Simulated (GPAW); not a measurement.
# bithiophene-5,5'-dithiol between two Ir chains: a series of junctions, part 3 of 4

Aim: how the conductance and the thermopower change along a series of junctions, bithiophene-5,5'-dithiol between two Ir chains.

GPAW 26.7.0; GPAW LCAO, PAW setups; Landauer transmission from Green's functions with principal layers (ASE), zero bias.

So far, conductance (G₀): step 2 (junction, box 15.2 × 9 Å, twist 0 degrees) 0.793; step 3 (member of the series, box 15.2 × 9 Å: twist = 15) 0.797; step 4 (junction, box 15.1 × 9 Å: twist = 30) 0.787; step 5 (member of the series, box 14.9 × 9 Å: twist = 45) 0.727; step 6 (junction, box 14.8 × 9.3 Å: twist = 60) 0.562.

**7. Junction, box 14.9 × 10.8 Å: twist = 75**

System of this step: bithiophene-5,5'-dithiol between two Ir chains, rings twisted by 75 degrees. The cell holds 30 atoms: 14 Ir, 4 S, 4 H and 8 C. Its edges and angles: a = 14.906 Å, b = 10.753 Å, c = 43.144 Å, α = 90.0°, β = 90.0°, γ = 90.0°. Regions: left lead, 7 atoms (7 Ir); channel, 16 atoms (4 S, 4 H and 8 C); right lead, 7 atoms (7 Ir). Vacuum lies along a and b. The structure is stacked along c, and the current runs across the ab planes.

File run.py:

```python
import json
import numpy as np
from ase import Atoms
from ase.transport.calculators import TransportCalculator
from gpaw import GPAW, FermiDirac
from gpaw.lcao.tools import get_lcao_hamiltonian
from scipy.linalg import eigh

# The junction with lead layers at both ends, along the third cell vector
device = Atoms(
    ['Ir', 'Ir', 'Ir', 'Ir', 'Ir', 'Ir', 'Ir', 'S', 'H', 'C', 'C', 'S', 'C', 'H', 'C', 'H', 'C', 'C', 'S', 'C', 'C', 'H', 'S', 'Ir', 'Ir', 'Ir', 'Ir', 'Ir', 'Ir', 'Ir'],
    positions=[
        [7.45316, 5.37637, 1.15000],
        [7.45316, 5.37637, 3.45000],
        [7.45316, 5.37637, 5.75000],
        [7.45316, 5.37637, 8.05000],
        [7.45316, 5.37637, 10.35000],
        [7.45316, 5.37637, 12.65000],
        [7.45316, 5.37637, 14.95000],
        [7.54799, 6.37909, 17.12843],
        [8.74233, 3.67885, 17.95662],
        [8.23750, 5.69828, 18.58979],
        [8.72788, 4.42302, 18.74332],
        [8.36899, 6.60312, 20.02710],
        [9.21726, 4.19417, 20.06534],
        [9.64349, 3.25000, 20.38272],
        [9.08935, 5.29970, 20.89079],
        [11.65169, 5.60275, 22.20818],
        [9.47592, 5.42973, 22.28309],
        [10.75038, 5.57131, 22.80884],
        [8.30951, 5.42366, 23.55051],
        [10.75982, 5.67267, 24.23283],
        [9.49296, 5.60610, 24.76029],
        [11.65632, 5.78833, 24.83012],
        [9.08286, 5.69259, 26.46071],
        [7.45316, 5.37637, 28.19394],
        [7.45316, 5.37637, 30.49394],
        [7.45316, 5.37637, 32.79394],
        [7.45316, 5.37637, 35.09394],
        [7.45316, 5.37637, 37.39394],
        [7.45316, 5.37637, 39.69394],
        [7.45316, 5.37637, 41.99394]],
    cell=[[14.90632, 0.0, 0.0], [0.0, 10.75274, 0.0], [0.0, 0.0, 43.14394]],
    pbc=True)

# One principal layer of the lead: the first 5 atoms of the device
lead = Atoms(
    ['Ir', 'Ir', 'Ir', 'Ir', 'Ir'],
    positions=[
        [7.45316, 5.37637, 1.15000],
        [7.45316, 5.37637, 3.45000],
        [7.45316, 5.37637, 5.75000],
        [7.45316, 5.37637, 8.05000],
        [7.45316, 5.37637, 10.35000]],
    cell=[[14.90632, 0.0, 0.0], [0.0, 10.75274, 0.0], [0.0, 0.0, 11.5]],
    pbc=True)

settings = dict(mode='lcao', basis='dzp', xc='PBE', h=0.2,
                occupations=FermiDirac(0.1), maxiter=250,
                mixer=dict(beta=0.1, nmaxold=8, weight=100.0),
                convergence=dict(density=0.0001))
energies = np.arange(-2, 2 + 1e-9, 0.05)
eta = 0.0001
n1, n2 = 1, 1
# k and -k transmit alike, so half of the mesh across the current serves
mesh = [(i, j) for i in range(n1) for j in range(n2) if (i, j) <= (-i % n1, -j % n2)]
weights = np.array([1 if (i, j) == (-i % n1, -j % n2) else 2 for i, j in mesh]) / (n1 * n2)


def ground_state(atoms, size, txt):
    atoms.calc = GPAW(kpts={'size': size, 'gamma': True}, symmetry={'tolerance': 1e-3}, txt=txt, **settings)
    atoms.get_potential_energy()
    return atoms.calc.get_fermi_level()


def blocks(atoms, fermi, points, nz, cells):
    """H - E_F S and S between cell 0 and the cells above it, at each point across the current."""
    kz = np.arange(nz) / nz
    calc = atoms.calc.fixed_density(kpts=[(*k, z) for k in points for z in kz], symmetry='off', txt=None)
    H, S = get_lcao_hamiltonian(calc)
    H = (H - fermi * S).reshape(len(H), len(points), nz, *S.shape[1:])
    S = S.reshape(H.shape[1:])
    phases = [np.exp(-2j * np.pi * kz * R) / nz for R in cells]
    return [(np.einsum('skzij,z->ksij', H, p), np.einsum('kzij,z->kij', S, p)) for p in phases]


def pair(a, b):
    return np.block([[a, b], [b.T.conj(), a]])


def count_channels(h, s, cells, nk=240):
    """Half the number of times that the lead's bands cross each energy, unfolded to its shortest repeat."""
    b = len(h) // cells
    bands = []
    for k in (np.arange(nk + 1) + 0.5) / nk:
        hk, sk = h[:b, :b].copy(), s[:b, :b].copy()
        for R in range(1, cells):
            phase, block = np.exp(2j * np.pi * k * R), slice(R * b, (R + 1) * b)
            hk += h[:b, block] * phase + (h[:b, block] * phase).T.conj()
            sk += s[:b, block] * phase + (s[:b, block] * phase).T.conj()
        w, u = eigh(sk)
        x = u[:, w > 1e-5] / w[w > 1e-5]**0.5  # drop near-dependent combinations
        bands.append(np.r_[eigh(x.T.conj() @ hk @ x, eigvals_only=True), [1e9] * (w <= 1e-5).sum()])
    below = np.array(bands)[:, :, None] < energies
    return (below[1:] != below[:-1]).sum((0, 1)) / 2


fermi_lead = ground_state(lead, (1, 1, 10), 'lead.txt')
fermi_device = ground_state(device, (1, 1, 2), 'device.txt')
T, channels, eigen, tail, misfit, shifts = [], [], [], 0.0, 0.0, []
for first in range(0, len(mesh), 123):
    points = [(i / n1, j / n2) for i, j in mesh[first:first + 123]]
    (H0k, S0k), (H1k, S1k), (H2k, _) = blocks(lead, fermi_lead, points, 5, range(3))
    [(Hk, Sk)] = blocks(device, fermi_device, points, 2, [0])
    tail = max(tail, abs(H2k).max())
    for H0, S0, H1, S1, H, S in zip(H0k, S0k, H1k, S1k, Hk, Sk):
        n = len(S0)
        # Shift the lead onto the potential of the device's first layer
        shift = ((H[:, 0, 0] - H0[:, 0, 0]) / S0[0, 0]).real.mean()
        shifts.append(shift)
        misfit = max(misfit, abs(H[:, :n, :n] - H0 - shift * S0).max())
        Tk, Ck, Ek = [], [], []
        for s in range(len(H)):
            t = s % len(H0)  # a lead without moments serves both spins
            h1, s1 = pair(H0[t] + shift * S0, H1[t] + shift * S1), pair(S0, S1)
            leads = dict(h1=h1, s1=s1, energies=energies, eta=eta, eta1=eta, eta2=eta)
            calc = TransportCalculator(h=H[s], s=S, eigenchannels=3, **leads)
            Tk.append(calc.get_transmission())
            Ek.append(np.sort(calc.eigenchannels_ne, axis=0)[::-1])
            Ck.append(count_channels(h1, s1, 10))
        T.append(Tk)
        channels.append(Ck)
        eigen.append(Ek)
T, channels = np.array(T), np.array(channels)
mean, open_channels = np.einsum('kse,k->se', T, weights), np.einsum('kse,k->se', channels, weights)

print(f'basis functions: device {len(S)}, principal layer {n}')
print(f'Fermi level: lead {fermi_lead:.4f} eV, device {fermi_device:.4f} eV; lead shifted by {np.mean(shifts):.4f} eV')
print(f'largest coupling past the next layer {tail:.2e} eV, largest misfit of the first layer {misfit:.3f} eV')
print('  E-E_F (eV)   ' + 'T (one spin)  channels')
for e, t, c in zip(energies, mean.T, open_channels.T):
    print(f'{e:10.3f}  ', *[f'{x:11.4e}' for x in t], *[f'{x:9.4f}' for x in c])

kT = 8.617333e-5 * 300
fine = np.linspace(energies[0], energies[-1], 4001)
both = np.exp(np.interp(fine, energies, np.log(np.maximum(mean.sum(0) * 2 / len(mean), 1e-30))))
fermi = lambda mu: 1 / (1 + np.exp(np.clip((fine - mu) / kT, -200, 200)))
slope = fermi(0) * (1 - fermi(0)) / kT
G = np.trapezoid(both * slope, fine) / 2
seebeck = -np.trapezoid(both * slope * fine, fine) / (2 * G * 300) * 1e6
print(f'conductance at 300 K: {G:.5g} G0 a cell; thermopower {seebeck:.4g} uV/K')
bias = [0.1, 0.2, 0.5, 1.0, 1.5, 2.0]
current = [38.74 * np.trapezoid(both * (fermi(V / 2) - fermi(-V / 2)), fine) for V in bias]
for V, I in zip(bias, current):
    print(f'current from the zero-bias T(E) at {V} V: {I:.5g} uA')
zero = abs(energies).argmin()
json.dump(dict(energies=energies.tolist(), T=mean.tolist(), channels=open_channels.tolist(), G=G, seebeck=seebeck,
               bias=bias, current=current, tail=tail, misfit=misfit, shift=np.mean(shifts), n_device=len(S), n_lead=n,
               fermi=[fermi_lead, fermi_device], energy=device.get_potential_energy(),
               moments=device.get_magnetic_moments().tolist(), mesh=mesh, weights=weights.tolist(),
               T_k=T[:, :, zero].tolist(), eigen=np.array(eigen[0]).tolist()), open('result.json', 'w'))
```

Command:

```console
> OMP_NUM_THREADS=1 OPENBLAS_NUM_THREADS=1 python run.py
```

Output:

```text
basis functions: device 554, principal layer 135
Fermi level: lead -4.6284 eV, device -4.3920 eV; lead shifted by -0.0131 eV
largest coupling past the next layer 1.48e-06 eV, largest misfit of the first layer 0.185 eV
  E-E_F (eV)   T (one spin)  [channel counts left out]
    -2.000    6.6696e-02
    -1.950    5.9778e-02
    -1.900    1.6109e-01
[...]
1.950    1.8280e-04
     2.000    1.7271e-04
conductance at 300 K: 0.26689 G0 a cell; thermopower -12.18 uV/K
current from the zero-bias T(E) at 0.1 V: 2.0545 uA
current from the zero-bias T(E) at 0.2 V: 3.9915 uA
current from the zero-bias T(E) at 0.5 V: 7.7142 uA
current from the zero-bias T(E) at 1.0 V: 12.233 uA
current from the zero-bias T(E) at 1.5 V: 18.441 uA
current from the zero-bias T(E) at 2.0 V: 26.998 uA
```

Elapsed: 5.1 min, on 1 thread of AMD EPYC 9R14 (Zen 4), shared host; peak memory 2.5 GiB.

The conductance, 0.267 G₀, lies 52 % below that of the member before.

**8. Member of the series, box 14.7 × 11.8 Å: twist = 90**

The cell differs from the one that the last finished run ended in (a 14.906 → 14.672 Å, b 10.753 → 11.786 Å; other edges change by under 0.2 %).

run.py, as its differences from that of step 7:

```diff
@@ -12,33 +12,33 @@
     positions=[
-        [7.45316, 5.37637, 1.15000],
-        [7.45316, 5.37637, 3.45000],
-        [7.45316, 5.37637, 5.75000],
-        [7.45316, 5.37637, 8.05000],
-        [7.45316, 5.37637, 10.35000],
-        [7.45316, 5.37637, 12.65000],
-        [7.45316, 5.37637, 14.95000],
-        [7.54799, 6.37909, 17.12843],
-        [8.74233, 3.67885, 17.95662],
-        [8.23750, 5.69828, 18.58979],
-        [8.72788, 4.42302, 18.74332],
-        [8.36899, 6.60312, 20.02710],
-        [9.21726, 4.19417, 20.06534],
-        [9.64349, 3.25000, 20.38272],
-        [9.08935, 5.29970, 20.89079],
-        [11.65169, 5.60275, 22.20818],
-        [9.47592, 5.42973, 22.28309],
-        [10.75038, 5.57131, 22.80884],
-        [8.30951, 5.42366, 23.55051],
-        [10.75982, 5.67267, 24.23283],
-        [9.49296, 5.60610, 24.76029],
-        [11.65632, 5.78833, 24.83012],
-        [9.08286, 5.69259, 26.46071],
-        [7.45316, 5.37637, 28.19394],
-        [7.45316, 5.37637, 30.49394],
-        [7.45316, 5.37637, 32.79394],
-        [7.45316, 5.37637, 35.09394],
-        [7.45316, 5.37637, 37.39394],
-        [7.45316, 5.37637, 39.69394],
-        [7.45316, 5.37637, 41.99394]],
-    cell=[[14.90632, 0.0, 0.0], [0.0, 10.75274, 0.0], [0.0, 0.0, 43.14394]],
+        [7.33625, 5.89298, 1.15000],
+        [7.33625, 5.89298, 3.45000],
+        [7.33625, 5.89298, 5.75000],
+        [7.33625, 5.89298, 8.05000],
+        [7.33625, 5.89298, 10.35000],
+        [7.33625, 5.89298, 12.65000],
+        [7.33625, 5.89298, 14.95000],
+        [8.01257, 6.78052, 17.07482],
+        [7.52135, 3.93813, 18.11558],
+        [8.24198, 5.93465, 18.59350],
+        [7.94297, 4.61677, 18.84671],
+        [8.89023, 6.71024, 19.96468],
+        [8.25440, 4.24674, 20.19047],
+        [8.09048, 3.25000, 20.58226],
+        [8.78395, 5.29034, 20.93236],
+        [11.31879, 4.71588, 22.21203],
+        [9.21153, 5.27948, 22.31869],
+        [10.46742, 4.98552, 22.82570],
+        [8.12830, 5.65956, 23.60283],
+        [10.53045, 5.07353, 24.24921],
+        [9.32180, 5.43242, 24.79504],
+        [11.42249, 4.88120, 24.83327],
+        [8.98843, 5.64574, 26.50104],
+        [7.33625, 5.89298, 28.22417],
+        [7.33625, 5.89298, 30.52417],
+        [7.33625, 5.89298, 32.82417],
+        [7.33625, 5.89298, 35.12417],
+        [7.33625, 5.89298, 37.42417],
+        [7.33625, 5.89298, 39.72417],
+        [7.33625, 5.89298, 42.02417]],
+    cell=[[14.67249, 0.0, 0.0], [0.0, 11.78596, 0.0], [0.0, 0.0, 43.17417]],
     pbc=True)
@@ -49,8 +49,8 @@
     positions=[
-        [7.45316, 5.37637, 1.15000],
-        [7.45316, 5.37637, 3.45000],
-        [7.45316, 5.37637, 5.75000],
-        [7.45316, 5.37637, 8.05000],
-        [7.45316, 5.37637, 10.35000]],
-    cell=[[14.90632, 0.0, 0.0], [0.0, 10.75274, 0.0], [0.0, 0.0, 11.5]],
+        [7.33625, 5.89298, 1.15000],
+        [7.33625, 5.89298, 3.45000],
+        [7.33625, 5.89298, 5.75000],
+        [7.33625, 5.89298, 8.05000],
+        [7.33625, 5.89298, 10.35000]],
+    cell=[[14.67249, 0.0, 0.0], [0.0, 11.78596, 0.0], [0.0, 0.0, 11.5]],
     pbc=True)
```

Output:

```text
basis functions: device 554, principal layer 135
Fermi level: lead -4.6844 eV, device -4.4537 eV; lead shifted by -0.0127 eV
largest coupling past the next layer 1.48e-06 eV, largest misfit of the first layer 0.191 eV
  E-E_F (eV)   T (one spin)  [channel counts left out]
    -2.000    5.1811e-02
    -1.950    5.2635e-02
    -1.900    4.6985e-02
[...]
1.950    2.1913e-04
     2.000    2.0115e-04
conductance at 300 K: 0.099952 G0 a cell; thermopower -5.853 uV/K
current from the zero-bias T(E) at 0.1 V: 0.77309 uA
current from the zero-bias T(E) at 0.2 V: 1.5253 uA
current from the zero-bias T(E) at 0.5 V: 3.2472 uA
current from the zero-bias T(E) at 1.0 V: 5.5742 uA
current from the zero-bias T(E) at 1.5 V: 8.446 uA
current from the zero-bias T(E) at 2.0 V: 12.141 uA
```

It took 5.2 min on 1 thread; peak memory 2.6 GiB.

One spin. Transmission, zone mean against energy, zero at the Fermi level:

```csv
energy (eV),"transmission, zone mean"
-2.000,0.0518
-1.800,0.0613
-1.600,0.0735
-1.400,0.102
-1.200,0.182
-1.000,0.196
-0.950,0.197
-0.800,0.176
-0.600,0.132
-0.400,0.103
-0.200,0.0854
0.000,0.0999
0.100,0.117
0.200,0.0421
0.400,0.0166
0.600,0.00939
0.800,0.00611
1.000,0.00429
1.200,0.00385
1.400,0.00365
1.600,0.00353
1.800,0.00304
2.000,2.0e-4
```

The conductance, 0.1000 G₀, lies 63 % below that of the member before.

**9. Side by side**

Times are for 1 thread of AMD EPYC 9R14 (Zen 4), shared host. The runs compared:

```csv
no.,twist (degrees),conductance (G₀),time,memory (GiB)
1,0,0.7929,4.9 min,2.2
2,15,0.7972,4.7 min,2.2
3,30,0.7865,5 min,2.2
4,45,0.7266,5.5 min,2.2
5,60,0.5616,5.2 min,2.4
6,75,0.2669,5.1 min,2.5
7,90,0.09995,5.2 min,2.6
```

The runs together. Table of transmission, zone mean by energy, zero at the Fermi level:

```csv
energy (eV),0,15,30,60,75,90
-2.000,0.274,0.254,0.195,0.107,0.0667,0.0518
-1.900,0.728,0.600,0.404,0.182,0.161,0.0470
-1.800,0.556,0.514,0.407,0.160,0.0911,0.0613
-1.600,0.899,0.863,0.730,0.262,0.117,0.0735
-1.500,0.983,0.988,0.952,0.403,0.153,0.0801
-1.450,0.931,0.956,0.996,0.535,0.191,0.0875
-1.400,0.815,0.849,0.940,0.735,0.268,0.102
-1.350,0.643,0.667,0.749,0.942,0.492,0.145
-1.200,0.759,0.775,0.808,0.736,0.448,0.182
-1.000,0.794,0.807,0.842,0.775,0.484,0.196
-0.800,0.954,0.959,0.958,0.729,0.409,0.176
-0.750,0.977,0.980,0.970,0.711,0.389,0.166
-0.700,0.991,0.989,0.968,0.675,0.360,0.155
-0.600,0.970,0.958,0.906,0.563,0.289,0.132
-0.400,0.833,0.818,0.758,0.440,0.218,0.103
-0.200,0.659,0.647,0.598,0.342,0.169,0.0854
0.000,0.787,0.789,0.786,0.568,0.271,0.0999
0.100,0.954,0.959,0.963,0.741,0.326,0.117
0.200,0.644,0.615,0.527,0.213,0.0741,0.0421
0.400,0.178,0.165,0.133,0.0469,0.0195,0.0166
0.600,0.0731,0.0674,0.0530,0.0185,0.00915,0.00939
0.800,0.0401,0.0369,0.0285,0.00981,0.00535,0.00611
1.000,0.0274,0.0251,0.0189,0.00626,0.00364,0.00429
1.200,0.0221,0.0201,0.0148,0.00488,0.00315,0.00385
1.400,0.0199,0.0178,0.0127,0.00414,0.00290,0.00365
1.600,0.0188,0.0164,0.0113,0.00358,0.00271,0.00353
1.800,0.0141,0.0120,0.00791,0.00254,0.00222,0.00304
2.000,5.7e-8,4.1e-7,9.4e-6,1.1e-4,1.7e-4,2.0e-4
```

The runs together. The current through one cell, from the zero-bias transmission by bias:

```csv
bias (V),0 (μA),15 (μA),30 (μA),60 (μA),75 (μA),90 (μA)
0.100,6.16,6.19,6.10,4.34,2.05,0.773
0.200,12.4,12.4,12.2,8.53,3.99,1.53
0.500,28.8,28.5,27.0,16.9,7.71,3.25
1.000,48.8,47.9,44.6,26.3,12.2,5.57
1.500,68.8,67.6,63.3,38.2,18.4,8.45
2.000,86.8,85.7,81.4,52.8,27.0,12.1
```

(Continued in part 4 of 4.)

[Logs are printed without paths, hosts, clocks, repeated set-up lines and the standing remarks that a program may print on its own settings, such as how far it seeks lower states.]

[Hosts, paths, dates, database ids (printed as entryN), source tags and the programs' standing remarks are cut or masked in the printed files.]
